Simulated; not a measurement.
# Offsets and T(E) for PbI2/CaI2

Aim: the band alignment of PbI2/CaI2 and what a thin layer of the second crystal passes. The lead is PbI2 1T layers and the layer set into it CaI2 1T layers, on a common net of side 4.49 Å (-2.0 % and +0.0 % against typed lattice constants near PBE's). Layer spacings come from each crystal relaxed along the normal on that net, and the joins take the mean spacing. The first steps treat the bulk crystals alone.

Method: PBE+D3(BJ) DFT, plane waves, PAW files, in the first sound run; inputs show where later runs differ.

The structure was built from a prototype and need not be the compound's stable phase.

### Step 1. Starting point

Symmetry: P-3m1, No. 164, trigonal system. Conventional cell: a = 4.490 Å, b = 4.490 Å, c = 6.960 Å, α = 90.00°, β = 90.00°, γ = 120.00°. Nearest to I lie 3 Ca at 3.11 Å. Nearest to Ca lie 6 I at 3.11 Å. Farther neighbours and most contacts between anions are not listed.

### Step 2. Relaxing along the normal, strain 0, crystal CaI2 1T layers

The crystal is held to the common net and relaxed along the normal.

The input, input.yaml:

```yaml
crystal:
  lattice:
    - [4.49, 0.0, 0.0]
    - [-2.245, 3.888454063, 0.0]
    - [0.0, 0.0, 6.96]
  atoms:
    - { symbol: I, position: [0.3333333333, 0.6666666667, 0.0] }
    - { symbol: Ca, position: [0.0, 0.0, 0.2471264368] }
    - { symbol: I, position: [0.6666666667, 0.3333333333, 0.4942528736] }
kpoints:
  mp_grid: { grid: [6, 6, 4] }
scf:
  occupations: { method: fixed }
  max_iter: 120
hamiltonian:
  xc: pbe
  dispersion: d3bj
output: {}
relax:
  f_tol: 0.01
  max_steps: 40
  cell: { fix: [a, b, angles] }
```

Launch:

```bash
> dft run input.yaml --threads 4 --pin off --max-ram 8192MiB --backend cpu --events-out ev --progress --plain --runs-dir out
```

Numbers of over 12 decimals in the logs are rounded to 6 here.

Log:

```text
Engine: dft, aarch64-unknown-linux-gnu
Pseudopotentials: kind: paw
Pseudopotential: I, paw, valence charge 17, recommended cutoff 420 eV (normal), I.paw
Pseudopotential: Ca, paw, valence charge 10, recommended cutoff 420 eV (normal), Ca.paw
Functional definition: PBE
  parameter kappa = 0.804
  parameter beta = 0.066725
  exchange = pbe_x(kappa = kappa, mu = beta*pi^2/3)
  correlation = pbe_c(beta = beta)
Crystal: 3 atoms, lattice volume = 121.516 Å³
Basis set: ecut = 420 eV, 2381 PW (Γ), exchange–correlation on 64×64×96 points (8 copies of the dense FFT grid, shifted against one another)
Bands: 27, of which v1, the nominal top of the filled ones, is band 22 counted from 1 (21 counted from 0)
Symmetry: 12 space group operations
Space group: P-3m1 (ITA 164), of the structure as read, at distance tolerance 5.0e-5 Å
k-points: 24 of 144
Non-local potential: I, projectors of the file, l = 0: 2, l = 1: 2, l = 2: 2, l = 3: 2
Non-local potential: Ca, projectors of the file, l = 0: 3, l = 1: 2, l = 2: 2
PAW form: soft (Blöchl's): semilocal exchange-correlation on the pseudo side does not see the compensation charge
PAW one-centre angular grid: I, 590 points (default); XC on 64 Gauss nodes
PAW one-centre angular grid: Ca, 110 points (default); XC on 64 Gauss nodes
Initial density: superposition of atomic densities (neutral atoms: chi_scale 0, normalization atom), corrected by the library's trained network
Initial wavefunctions: pseudopotential atomic-orbital guess
Functional: x = pbe(κ = 0.804, μ = 0.219515), c = pbe(β = 0.066725)
SCF iter   1: F=—  HF=-16848.441221 eV  |F-HF|=—  |Δ(HF+E_count)|=         —  Δρ=4.46e-4  dr2=3.36e-4  ethr=1.77e-3  ⟨swp⟩=6.8  Hψ=2800  notcnv=0  defer=62
preconditioner: auto → Resta (q_TF=auto, 2.303 Å⁻¹)  ε∞=3.3  [insulator: Δε(μ)=3.517 eV  Ē_g=8.901 eV  n_scr=22 (ndim 8)  ℏωp=13.5 eV  f_vac=0.128  ε∞_Penn≈3.3]
SCF iter   2: F=—  HF=-16848.441358 eV  |F-HF|=—  |Δ(HF+E_count)|=   1.38e-4  Δρ=2.73e-4  dr2=1.10e-4  ethr=7.65e-7  ⟨swp⟩=4.3  Hψ=1736  notcnv=0  defer=72
SCF iter   3: F=—  HF=-16848.441436 eV  |F-HF|=—  |Δ(HF+E_count)|=   7.74e-5  Δρ=1.31e-4  dr2=2.29e-5  ethr=2.51e-7  ⟨swp⟩=2.0  Hψ=801  notcnv=0  defer=45
automatic band count: iteration 3 solves 26 bands in place of 27: the levels show a gap, and the empty bands left out lie too high to hold charge; the band table lists the bands solved (type scf.n_extra_bands for more)
SCF iter   4: F=—  HF=-16848.441457 eV  |F-HF|=—  |Δ(HF+E_count)|=   2.15e-5  Δρ=6.36e-5  dr2=5.50e-6  ethr=5.21e-8  ⟨swp⟩=2.1  Hψ=820  notcnv=0  defer=45
SCF iter   5: F=—  HF=-16848.441463 eV  |F-HF|=—  |Δ(HF+E_count)|=   5.89e-6  Δρ=1.87e-5  dr2=9.48e-7  ethr=1.25e-8  ⟨swp⟩=3.0  Hψ=1148  notcnv=0  defer=46
SCF iter   6: F=—  HF=-16848.441464 eV  |F-HF|=—  |Δ(HF+E_count)|=   3.07e-7  Δρ=6.02e-6  dr2=1.22e-7  ethr=2.16e-9  ⟨swp⟩=2.0  Hψ=773  notcnv=0  defer=46
SCF iter   7: F=-16848.441464 eV  HF=-16848.441464 eV  |F-HF|=2.35e-9  |Δ(HF+E_count)|=   9.47e-9  Δρ=1.31e-6  dr2=4.96e-9  ethr=2.27e-10  ⟨swp⟩=5.0  Hψ=2150  notcnv=0
SCF 1 converged in 7 iterations: F = -16848.441464 eV  dr2 = 4.96e-9
  greatest PAW one-centre occupation: 0.999 electrons in one spin orbital (limit 2), on the I atom at site 2 (counted from 0), in its partial waves of l = 2
relax step   1: F+E_penalty+E_count = -16848.44146351 eV  Δ(F+E_penalty+E_count) = +0.000e0 eV  max|allowed force component| = 1.750e-1 eV/Å  Δτ_max = 0.0000 Å  P = +0.075 GPa  Ω = 121.516 Å³  fix = [a, b, alpha, beta, gamma]  reactions: a -0.068, b -0.068 GPa  (7 SCF iters, dr2 threshold 1.00e-7 eV, accepted)
Crystal: 3 atoms, lattice volume = 120.033 Å³
Basis set: ecut = 420 eV, 2369 PW (Γ), exchange–correlation on 64×64×96 points (8 copies of the dense FFT grid, shifted against one another)
Initial density: handed on by an earlier stage of this run
Initial wavefunctions: those handed on with the density
iter 1 solved again at ethr=3.89e-5 eV; its pass at ethr=3.10e-3 eV (dr2=1.71e-2 eV) is discarded
SCF iter   1: F=—  HF=-16848.452169 eV  |F-HF|=—  |Δ(HF+E_count)|=         —  Δρ=3.28e-3  dr2=1.76e-2  ethr=3.89e-5  ⟨swp⟩=2.7  Hψ=3251  notcnv=0  defer=42
automatic band count: iteration 1 solves 26 bands in place of 27: the levels show a gap, and the empty bands left out lie too high to hold charge; the band table lists the bands solved (type scf.n_extra_bands for more)
preconditioner: auto → Resta (q_TF=auto, 2.308 Å⁻¹)  ε∞=3.5  [insulator: Δε(μ)=3.365 eV  Ē_g=8.570 eV  n_scr=22 (ndim 8)  ℏωp=13.6 eV  f_vac=0.096  ε∞_Penn≈3.5]
SCF iter   2: F=—  HF=-16848.448168 eV  |F-HF|=—  |Δ(HF+E_count)|=   4.00e-3  Δρ=1.65e-3  dr2=2.04e-3  ethr=3.89e-5  ⟨swp⟩=2.1  Hψ=819  notcnv=0  defer=44
SCF iter   3: F=—  HF=-16848.447847 eV  |F-HF|=—  |Δ(HF+E_count)|=   3.21e-4  Δρ=4.70e-4  dr2=1.79e-4  ethr=4.64e-6  ⟨swp⟩=2.4  Hψ=875  notcnv=0  defer=43
SCF iter   4: F=—  HF=-16848.447868 eV  |F-HF|=—  |Δ(HF+E_count)|=   2.06e-5  Δρ=7.08e-5  dr2=1.16e-5  ethr=4.08e-7  ⟨swp⟩=2.5  Hψ=888  notcnv=0  defer=40
SCF iter   5: F=—  HF=-16848.447875 eV  |F-HF|=—  |Δ(HF+E_count)|=   7.80e-6  Δρ=2.16e-5  dr2=6.56e-7  ethr=2.63e-8  ⟨swp⟩=2.0  Hψ=830  notcnv=0  defer=42
SCF iter   6: F=-16848.447876 eV  HF=-16848.447876 eV  |F-HF|=4.26e-8  |Δ(HF+E_count)|=   8.18e-7  Δρ=6.76e-6  dr2=4.98e-8  ethr=6.82e-10  ⟨swp⟩=5.0  Hψ=2224  notcnv=0
SCF 2 converged in 6 iterations: F = -16848.447876 eV  dr2 = 4.98e-8
relax step   2: F+E_penalty+E_count = -16848.44787625 eV  Δ(F+E_penalty+E_count) = -6.413e-3 eV  max|allowed force component| = 1.022e-1 eV/Å  Δτ_max = 0.0824 Å  P = -0.569 GPa  Ω = 120.033 Å³  energy of the carried Pulay correction = +1.123e-4 eV  fix = [a, b, alpha, beta, gamma]  reactions: a -0.661, b -0.661 GPa  (6 SCF iters, dr2 threshold 3.00e-7 eV, accepted)
Crystal: 3 atoms, lattice volume = 120.217 Å³
iter 1 solved again at ethr=2.26e-6 eV; its pass at ethr=3.10e-3 eV (dr2=9.96e-4 eV) is discarded
SCF iter   1: F=—  HF=-16848.450568 eV  |F-HF|=—  |Δ(HF+E_count)|=         —  Δρ=9.84e-4  dr2=1.18e-3  ethr=2.26e-6  ⟨swp⟩=3.1  Hψ=2786  notcnv=0  defer=43
automatic band count: iteration 1 solves 26 bands in place of 27: the levels show a gap, and the empty bands left out lie too high to hold charge; the band table lists the bands solved (type scf.n_extra_bands for more)
preconditioner: auto → Resta (q_TF=auto, 2.307 Å⁻¹)  ε∞=3.5  [insulator: Δε(μ)=3.425 eV  Ē_g=8.608 eV  n_scr=22 (ndim 8)  ℏωp=13.5 eV  f_vac=0.106  ε∞_Penn≈3.5]
SCF iter   2: F=—  HF=-16848.450299 eV  |F-HF|=—  |Δ(HF+E_count)|=   2.69e-4  Δρ=5.18e-4  dr2=2.00e-4  ethr=2.26e-6  ⟨swp⟩=2.1  Hψ=844  notcnv=0  defer=43
SCF iter   3: F=—  HF=-16848.450257 eV  |F-HF|=—  |Δ(HF+E_count)|=   4.21e-5  Δρ=9.98e-5  dr2=1.16e-5  ethr=4.54e-7  ⟨swp⟩=2.1  Hψ=853  notcnv=0  defer=40
SCF iter   4: F=—  HF=-16848.450258 eV  |F-HF|=—  |Δ(HF+E_count)|=   1.88e-6  Δρ=2.12e-5  dr2=9.89e-7  ethr=2.65e-8  ⟨swp⟩=2.6  Hψ=985  notcnv=0  defer=40
SCF iter   5: F=-16848.450259 eV  HF=-16848.450259 eV  |F-HF|=3.60e-8  |Δ(HF+E_count)|=   5.94e-7  Δρ=5.43e-6  dr2=5.45e-8  ethr=6.82e-10  ⟨swp⟩=5.0  Hψ=2214  notcnv=0
SCF 3 converged in 5 iterations: F = -16848.450259 eV  dr2 = 5.45e-8
relax step   3: F+E_penalty+E_count = -16848.45025908 eV  Δ(F+E_penalty+E_count) = -2.383e-3 eV  max|allowed force component| = 4.743e-3 eV/Å  Δτ_max = 0.0253 Å  P = -0.333 GPa  Ω = 120.217 Å³  energy of the carried Pulay correction = +9.827e-5 eV  fix = [a, b, alpha, beta, gamma]  reactions: a -0.453, b -0.453 GPa  (5 SCF iters, dr2 threshold 3.00e-7 eV, accepted)
[...]
relax step   4: F+E_penalty+E_count = -16848.45037293 eV  Δ(F+E_penalty+E_count) = -1.139e-4 eV  max|allowed force component| = 1.027e-3 eV/Å  Δτ_max = 0.0016 Å  P = -0.303 GPa  Ω = 119.979 Å³  energy of the carried Pulay correction = +1.164e-4 eV  fix = [a, b, alpha, beta, gamma]  reactions: a -0.431, b -0.431 GPa  (5 SCF iters, dr2 threshold 2.17e-8 eV, accepted)
[...]
relax step   5: F+E_penalty+E_count = -16848.45043777 eV  Δ(F+E_penalty+E_count) = -6.484e-5 eV  max|allowed force component| = 4.218e-5 eV/Å  Δτ_max = 0.0029 Å  P = -0.274 GPa  Ω = 119.672 Å³  energy of the carried Pulay correction = +1.399e-4 eV  fix = [a, b, alpha, beta, gamma]  reactions: a -0.412, b -0.412 GPa  (8 SCF iters, accepted)
Initial wavefunctions: pseudopotential atomic-orbital guess (no wavefunctions were taken with the density)
iter 1 solved again at ethr=1.77e-7 eV; its pass at ethr=3.10e-3 eV (dr2=7.78e-5 eV) is discarded
SCF iter   1: F=—  HF=-16848.450304 eV  |F-HF|=—  |Δ(HF+E_count)|=         —  Δρ=1.23e-5  dr2=2.86e-8  ethr=1.77e-7  ⟨swp⟩=4.2  Hψ=4566  notcnv=0  defer=71
eigensolver tolerance schedule: the retry pair's looser diagonalisation over-reported the residual by 2721.46 of it (diagonalisation noise at 0.18 of the residual, at the tolerance the schedule requests for it); recorded, not acted on — ethr = c·dr2/N_el stays at c = 1.0e-1
preconditioner: auto → Resta (q_TF=auto, 2.309 Å⁻¹)  ε∞=3.3  [insulator: Δε(μ)=3.403 eV  Ē_g=8.863 eV  n_scr=22 (ndim 8)  ℏωp=13.6 eV  f_vac=0.102  ε∞_Penn≈3.3]
SCF iter   2: F=—  HF=-16848.450300 eV  |F-HF|=—  |Δ(HF+E_count)|=   4.62e-6  Δρ=6.26e-6  dr2=6.91e-9  ethr=6.49e-11  ⟨swp⟩=3.0  Hψ=1361  notcnv=0  defer=68
SCF iter   3: F=—  HF=-16848.450300 eV  |F-HF|=—  |Δ(HF+E_count)|=   8.47e-9  Δρ=7.96e-7  dr2=5.16e-10  ethr=1.57e-11  ⟨swp⟩=2.0  Hψ=1152  notcnv=0  defer=68
SCF iter   4: F=-16848.450300 eV  HF=-16848.450300 eV  |F-HF|=0.00e0  |Δ(HF+E_count)|=  7.28e-12  Δρ=2.12e-7  dr2=1.53e-11  ethr=1.00e-12  ⟨swp⟩=5.5  Hψ=3289  notcnv=0
SCF 6 converged in 4 iterations: F = -16848.450300 eV  dr2 = 1.53e-11
relax step   6: F+E_penalty+E_count = -16848.45029988 eV  Δ(F+E_penalty+E_count) = +1.379e-4 eV  max|allowed force component| = 4.400e-5 eV/Å  Δτ_max = 0.0000 Å  P = -0.274 GPa  Ω = 119.672 Å³  fix = [a, b, alpha, beta, gamma]  reactions: a -0.411, b -0.411 GPa  stress off target by 1.76e-3 GPa on what of the cell is left free  SCF on the basis re-selected at this cell (its energy is not comparable with the rows above)  (4 SCF iters)
basis re-selected at this cell: Δ(F+E_penalty+E_count) = +1.379e-4 eV, ΔP = +0.000 GPa vs the last step (what re-selecting the basis moved, of the pressure what is left beyond the Pulay correction that the steps carried, after the strain that the cell walked since its last selection, with what the two solves' SCF thresholds leave and, on support functions, any second-order correction that the steps lacked; it is no m [...]
SCF converged after 4 iterations
Free energy (F): -16848.450300 eV
Harris-Foulkes:  -16848.450300 eV  (|F-HF|=0.00e0)
Internal energy: -16848.450300 eV  (E = F + TS)
E sigma→0 (E₀):  -16848.450300 eV
Fermi energy:    4.415194 eV
--- Per-component energies (eV) ---
  E_band       = -943.997639
  E_kinetic    = 655.540462
  E_local      = -5030.087115  (includes V_loc(G=0)·N_el)
  E_nonlocal   = -117.152605
  E_hartree    = 2438.134435
  E_xc         = -393.760609
  E_vxc        = -428.882226  (∫ρ·V_xc dr)
  E_paw        = -10492.003692  (= ΣΔE_a)
  E_vpaw       = -899.685160  (= ΣTr[D̂ρ^β])
  E_aug_tail   = -0.000025  (compensation charges beyond the density's cutoff)
  E_ewald      = -3908.246560
  E_disp       = -0.874590  (pairwise vdW)
  E_smearing   = -0.000000  (= −TS)
  E_closure    = 0.000000  (closes the sum)
  Σ components = -16848.450300   (vs F -16848.450300, Δ=0.00e0)
--- Forces (eV/Å), atoms counted from 1 ---
  atom   1  I     -0.00000000     0.00000000    -0.00004400
  atom   2  Ca     0.00000000     0.00000000     0.00000000
  atom   3  I      0.00000000    -0.00000000     0.00004400
  max |Σ_I F_I| component: 7.23e-20 eV/Å
--- Stress (GPa, compression-positive) ---
       -0.411419       0.000000      -0.000000
        0.000000      -0.411419       0.000000
       -0.000000       0.000000       0.001755
  P = ⅓ Tr σ = -0.2737 GPa (-2.737 kbar)
--- Relaxed structure (5 steps of the walk, 5 accepted, 1 SCFs on fresh bases) ---
  F+E_penalty+E_count = -16848.45029988 eV   max|allowed force component| = 4.400e-5 eV/Å   (the final SCF, on the basis selected at the relaxed cell)
  cell:  # Å, volume = 119.6717 Å³
    - [4.490000, 0, 0]
    - [-2.245000, 3.888454, 0]
    - [0, 0, 6.854381]
  atoms:
    - { symbol: I, position: [0.333333, 0.666667, -0.00885588] }
    - { symbol: Ca, position: [0, 0, 0.2471264368] }
    - { symbol: I, position: [0.666667, 0.333333, 0.503109] }
```

The job ended after 4.8 s (4 threads of Arm Neoverse V2, shared host; peak memory 0.44 GiB; 17 s of CPU time).

The steps of the relaxation:

```tsv
step	energy less that of the first step (eV)	largest force component (eV/Å)	pressure (GPa)	volume (Å³)
1	0.0000	0.1750	0.08	121.52
2	-0.0064	0.1022	-0.57	120.03
3	-0.0088	0.0047	-0.33	120.22
4	-0.0089	0.0010	-0.30	119.98
5	-0.0090	0.0000	-0.27	119.67
6*	-0.0088	0.0000	-0.27	119.67
```

Relaxation steps marked * repeat the geometry before them on a plane-wave basis chosen anew for their cell, so energy and pressure can jump there.

The run keeps the 12 symmetry operations that it works with, so distortions that break them were not tested.

```tsv
conventional cell, symmetrised	before	after	change
a (Å)	4.490	4.490	+0.0 %
b (Å)	4.490	4.490	+0.0 %
c (Å)	6.960	6.854	-1.5 %
volume (Å³/atom)	40.51	39.89	-1.5 %
```

The atoms that moved most (Å, as changes of fractional coordinates times the final cell):

```tsv
atom	dx	dy	dz	length
I3	0.000	0.000	0.061	0.061
I1	0.000	0.000	-0.061	0.061
```

The relaxed structure:

```cif
data_structure
_symmetry_space_group_name_H-M 'P 1'
_symmetry_Int_Tables_number 1
_cell_length_a 4.4900
_cell_length_b 4.4900
_cell_length_c 6.8544
_cell_angle_alpha 90.000
_cell_angle_beta 90.000
_cell_angle_gamma 120.000
_cell_volume 119.67
loop_
_atom_site_label
_atom_site_type_symbol
_atom_site_fract_x
_atom_site_fract_y
_atom_site_fract_z
_atom_site_occupancy
I1 I 0.33333 0.66667 0.99114 1
Ca2 Ca 0.00000 0.00000 0.24713 1
I3 I 0.66667 0.33333 0.50311 1
```

This step gave:

```yaml
free_energy: -16848.4503 eV
fermi_energy: 4.415 eV
pressure: -0.2737 GPa
```

The relaxation ends with a largest force component of 4.4e-5 eV/Å.

### Step 3. Band edges, strain 0, crystal CaI2 1T layers

This step: PBE DFT, plane waves, PAW files.

The band edges of this cell are searched, off the mesh as well.

The input, input.yaml:

```yaml
crystal:
  lattice:
    - [4.49, 0.0, 0.0]
    - [-2.245, 3.888454063, 0.0]
    - [0.0, 0.0, 6.8543806762]
  atoms:
    - { symbol: I, position: [0.3333333333, 0.6666666667, -0.0088558793] }
    - { symbol: Ca, position: [0.0, 0.0, 0.2471264368] }
    - { symbol: I, position: [0.6666666667, 0.3333333333, 0.5031087529] }
kpoints:
  mp_grid: { grid: [6, 6, 4] }
  band_path: { path: [VBM, CBM], npoints: 24 }
scf:
  occupations: { method: fixed }
  max_iter: 120
hamiltonian:
  xc: pbe
output:
  eigenvalues: true
checkpoint:
  write: CaI2.run
  compress: false
  write_wavefunctions: false
```

Log:

```text
[...]
Crystal: 3 atoms, lattice volume = 119.672 Å³
Basis set: ecut = 420 eV, 2369 PW (Γ)
Bands: 27, of which v1, the nominal top of the filled ones, is band 22 counted from 1 (21 counted from 0)
Symmetry: 12 space group operations
[...]
k-points: 24 of 144
[...]
SCF iter   1: F=—  HF=-16847.575449 eV  |F-HF|=—  |Δ(HF+E_count)|=         —  Δρ=4.43e-4  dr2=3.19e-4  ethr=1.77e-3  ⟨swp⟩=6.8  Hψ=2873  notcnv=0  defer=60
[...]
SCF iter   6: F=-16847.575710 eV  HF=-16847.575710 eV  |F-HF|=4.32e-8  |Δ(HF+E_count)|=   3.88e-7  Δρ=5.15e-6  dr2=8.02e-8  ethr=2.27e-10  ⟨swp⟩=12.1  Hψ=3764  notcnv=0
SCF 1 converged in 6 iterations: F = -16847.575710 eV  dr2 = 8.02e-8
[...]
NSCF: frozen V_eff on 34 k-points
[...]
SCF converged after 6 iterations
Free energy (F): -16847.575710 eV
[...]
Internal energy: -16847.575710 eV  (E = F + TS)
E sigma→0 (E₀):  -16847.575710 eV
Fermi energy:    4.415181 eV
[...]
--- Band table (eV; the first three rows and the last of 24) ---
  k-point 0: bands = [... 18 lower, 3.3084, 4.1050, 4.1050, 4.4152, 8.5131, 8.7322, 8.7322, 8.9964, ... 1 higher]
  k-point 1: bands = [... 18 lower, 3.3609, 3.8566, 4.0295, 4.0295, 8.6258, 8.7028, 8.7028, 9.3579, ... 1 higher]
  k-point 2: bands = [... 18 lower, 3.4273, 3.4273, 3.9405, 3.9405, 8.6148, 8.6737, 8.6737, 9.7237, ... 1 higher]
  k-point 23: bands = [... 18 lower, 2.3992, 2.7408, 3.6446, 3.6446, 9.1141, 9.1141, 9.1181, 10.3036, ... 1 higher]
```

Wall time 4.3 s (4 threads); peak memory 0.41 GiB.

The column dr2 measures how far the density is from self-consistency, as an energy; F and HF (Harris–Foulkes) agree once it is small.

Numbers from this step:

```
free energy         : -16847.5757 eV
gap on the k-mesh   : 3.403 eV
gap on path         : 3.403 eV, by band count; negative where bands overlap
edge places on path : 0, 0.8079 1/A along the path
```

The electronic bands at the labelled points (eV, zero at the Fermi level (highest filled level under fixed occupations); v1 is the highest filled band, c1 the lowest empty one):

```tsv
point	v4	v3	v2	v1	c1	c2	c3	c4
VBM	-1.11	-0.31	-0.31	0.00	4.10	4.32	4.32	4.58
halfway	-1.43	-1.17	-0.63	-0.40	3.80	4.73	4.80	5.37
CBM	-1.55	-1.20	-1.12	-0.92	3.40	5.11	5.28	5.80
```

The searched edges give 3.40 eV, as on the mesh.

[end of part 1 of 3]

[Logs are printed without paths, hosts, clocks, repeated set-up lines and the standing remarks that a program may print on its own settings, such as how far it seeks lower states.]

[Hosts, paths, dates, database ids (printed as entryN), source tags and the programs' standing remarks are cut or masked in the printed files.]
